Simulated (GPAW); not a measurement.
# Work function of 1T-MnSTe monolayer at several levels, part 3 of 3

Wanted: work functions and dipole of 1T-MnSTe monolayer, with the cost of each level.

GPAW 26.7.0; GPAW, PAW setups; layer in a repeated cell with vacuum, relaxation of atoms and in-plane cell (the session's first sound run).

So far, upper work function (eV): step 3 (the slab's potential, PBE, GPAW) 5.53; step 5 (self-consistent run: xc = "vdW-DF2", GPAW, PAW setups, GPAW) 5.87; step 6 (self-consistent run: xc = "revPBE") 5.46; step 7 (OptPBE vdW: xc = "optPBE-vdW", GPAW, PAW setups, GPAW) 5.75; step 8 (self-consistent run: xc = "LDA") 5.73.

## 9. Real-space grid: mode = "fd"

Level of this step: GPAW, PAW setups; slab in vacuum (GPAW).

A real-space grid is a second complete basis, so it checks the plane-wave result.

run.py reads:

```python
import json
import numpy as np
from ase import Atoms
from gpaw import GPAW

slab = Atoms(
    ['Te', 'Mn', 'S'],
    positions=[
        [1.77321, 1.02377, 9.00000],
        [0.00000, -0.00000, 10.73927],
        [-0.00000, 2.04753, 11.88727]],
    cell=[[3.54642, 0.0, 0.0], [-1.77321, 3.0713, 0.0], [0.0, 0.0, 20.8873]],
    pbc=[True, True, False],
    magmoms=[0.0, 4.0, 0.0])

slab.calc = GPAW(mode='fd', h=0.18, xc='PBE', kpts={'size': (9, 9, 1), 'gamma': True},
                 occupations={'name': 'fermi-dirac', 'width': 0.05}, nbands='160%',
                 convergence={'density': 1e-05}, maxiter=200,
                 poissonsolver={'dipolelayer': 'xy'},
                 symmetry={'tolerance': 1e-3}, txt='slab.txt')
result = {}
energy = slab.get_potential_energy()
fermi = slab.calc.get_fermi_level()
v = slab.calc.get_electrostatic_potential().mean((0, 1)) - fermi
n = slab.calc.get_pseudo_density().mean((0, 1))
L = slab.cell[2, 2]
z = np.arange(len(v)) * L / len(v)
low, high = slab.positions[:, 2].min(), slab.positions[:, 2].max()
below, above = np.interp([low - 6.8, high + 6.8], z, v)
slopes = [np.interp(x, z, np.gradient(v, z)) for x in (low - 6.8, high + 6.8)]
eps = np.array([[slab.calc.get_eigenvalues(k, s) for k in range(len(slab.calc.get_ibz_k_points()))]
                for s in range(slab.calc.get_number_of_spins())]) - fermi
top, bottom = eps[eps < 0].max(), eps[eps > 0].min()
dipole = slab.get_dipole_moment()[2]
print(f'energy {energy:.4f} eV, Fermi level {fermi:.4f} eV, dipole {dipole:.5f} e A')
print(f'potential 6.8 A off the faces, from the Fermi level: lower {below:.4f} eV, upper {above:.4f} eV')
print(f'slope of the potential there: lower {slopes[0]:.5f}, upper {slopes[1]:.5f} eV/A')
print(f'nearest levels on the mesh: {top:.4f} and {bottom:.4f} eV')
print('magnetic moment', round(slab.get_magnetic_moment(), 3))
result.update(energy=energy, fermi=fermi, dipole=dipole, below=below, above=above, slopes=slopes, edges=[top, bottom],
              z=z.tolist(), v=v.tolist(), n=n.tolist(), positions=slab.positions.tolist(),
              forces=slab.get_forces(apply_constraint=False).tolist(), moments=slab.get_magnetic_moments().tolist())
json.dump(result, open('result.json', 'w'))
```

Command:

```bash
OMP_NUM_THREADS=1 OPENBLAS_NUM_THREADS=1 python run.py
```

The log of the run:

```text
energy -18.0652 eV, Fermi level -4.9846 eV, dipole -0.06563 e A
potential 6.8 A off the faces, from the Fermi level: lower 4.4399 eV, upper 5.5294 eV
slope of the potential there: lower -0.00000, upper 0.00000 eV/A
nearest levels on the mesh: -0.0195 and 0.0470 eV
magnetic moment 3.03
```

Wall time 2.7 min (1 thread of Arm Neoverse V1, shared host); peak memory 0.56 GiB.

This step gave:

```yaml
dipole_along_the_normal: -0.06563 e·Å
levels_nearest_the_fermi_level_on_the_mesh: -0.01948, 0.04698 eV from the Fermi level
upper_work_function: 5.529 eV
lower_work_function: 4.440 eV
site_moments: -0.07738, 2.952, -4.30e-4 μB
sum_of_the_site_moments: 2.875 μB
```

The upper face's work function is 5.529 eV, against 5.529 eV in the first plane-wave PBE run at this geometry.

## 10. Atomic orbitals: mode = "lcao"

Atom-centred orbitals end a few angstrom from the surface, which tests how much the density's tail matters.

run.py: that of step 9 with these lines changed.

```diff
@@ -15,4 +15,4 @@
 
-slab.calc = GPAW(mode='fd', h=0.18, xc='PBE', kpts={'size': (9, 9, 1), 'gamma': True},
-                 occupations={'name': 'fermi-dirac', 'width': 0.05}, nbands='160%',
+slab.calc = GPAW(mode='lcao', basis='dzp', h=0.18, xc='PBE', kpts={'size': (9, 9, 1), 'gamma': True},
+                 occupations={'name': 'fermi-dirac', 'width': 0.05}, nbands='120%',
                  convergence={'density': 1e-05}, maxiter=200,
```

The log of the run:

```text
energy -16.8605 eV, Fermi level -4.9536 eV, dipole -0.07892 e A
potential 6.8 A off the faces, from the Fermi level: lower 4.2984 eV, upper 5.6087 eV
slope of the potential there: lower 0.00000, upper 0.00000 eV/A
nearest levels on the mesh: -0.0305 and 0.0862 eV
magnetic moment 3.045
```

The job ended after 89 s (1 thread; peak memory 0.28 GiB).

This step gave:

```
dipole along the normal                    : -0.07892 e·Å
levels nearest the Fermi level on the mesh : -0.03053, 0.08622 eV from the Fermi level
upper work function                        : 5.609 eV
lower work function                        : 4.298 eV
site moments                               : -0.08972, 3.019, -0.01684 μB
sum of the site moments                    : 2.912 μB
```

The upper face's work function is 5.609 eV, against 5.529 eV in the first plane-wave PBE run at this geometry.

## 11. The ladder

Times are for 1 thread of Arm Neoverse V1, shared host. Results by setting:

```
no.         run  upper work function (eV)  lower work function (eV)     time  memory (GiB)
  1          pw                     5.529                     4.437     77 s          0.26
  2        RPBE                     5.467                     4.347     78 s          0.26
  3     vdW DF2                     5.870                     4.706     92 s          0.43
  4      revPBE                     5.456                     4.347     77 s          0.26
  5  optPBE vdW                     5.753                     4.645     95 s          0.43
  6         LDA                     5.734                     4.720     70 s          0.25
  7          fd                     5.529                     4.440  2.7 min          0.56
  8        lcao                     5.609                     4.298     89 s          0.28
```

## 12. Side by side

Results and costs are gathered.

This step: comparison of work functions, dipole and cost (GPAW 26.7.0).

Ladder, by row:

```
      step  code  work function, upper (eV)  work function, lower (eV)  dipole (e Å)  wall time (s)  peak memory (GiB)  threads
        pw  GPAW                      5.529                      4.437      -0.06606          77.29               0.26        1
      RPBE  GPAW                      5.467                      4.347      -0.06775           77.9               0.26        1
   vdW-DF2  GPAW                       5.87                      4.706      -0.07042           92.2               0.43        1
    revPBE  GPAW                      5.456                      4.347      -0.06706          77.38               0.26        1
optPBE-vdW  GPAW                      5.753                      4.645      -0.06705          94.67               0.43        1
       LDA  GPAW                      5.734                       4.72      -0.06141          70.18               0.25        1
        fd  GPAW                      5.529                       4.44      -0.06563          161.9               0.56        1
      lcao  GPAW                      5.609                      4.298      -0.07892          88.64               0.28        1
```

## 13. Outcome

| Item | Value |
| --- | --- |
| work function, upper and lower face | 5.529 and 4.437 eV |
| dipole along the normal | -0.0661 e Å |

**Reading.** With plane waves and PBE the work function is 5.53 eV on the upper face and 4.44 eV on the lower. The two faces differ by 1.1 eV, the step that the slab's dipole makes (e p/(ε0 A) gives 1.1 eV), so the dipole layer is needed. Over the sound runs of the table the upper face's work function spans 5.456 (revPBE) to 5.870 eV (vdW-DF2). The relaxation of atoms and cell ran in a fully periodic cell without the dipole layer, so the atoms of this polar layer felt a small spurious field. One magnetic start was tried; another order may lie lower. The layer's cell and atoms come from the relaxation; spin-orbit coupling and temperature are left out.

[Logs are printed without paths, hosts, clocks, repeated set-up lines and the standing remarks that a program may print on its own settings, such as how far it seeks lower states.]

[Hosts, paths, dates, database ids (printed as entryN), source tags and the programs' standing remarks are cut or masked in the printed files.]
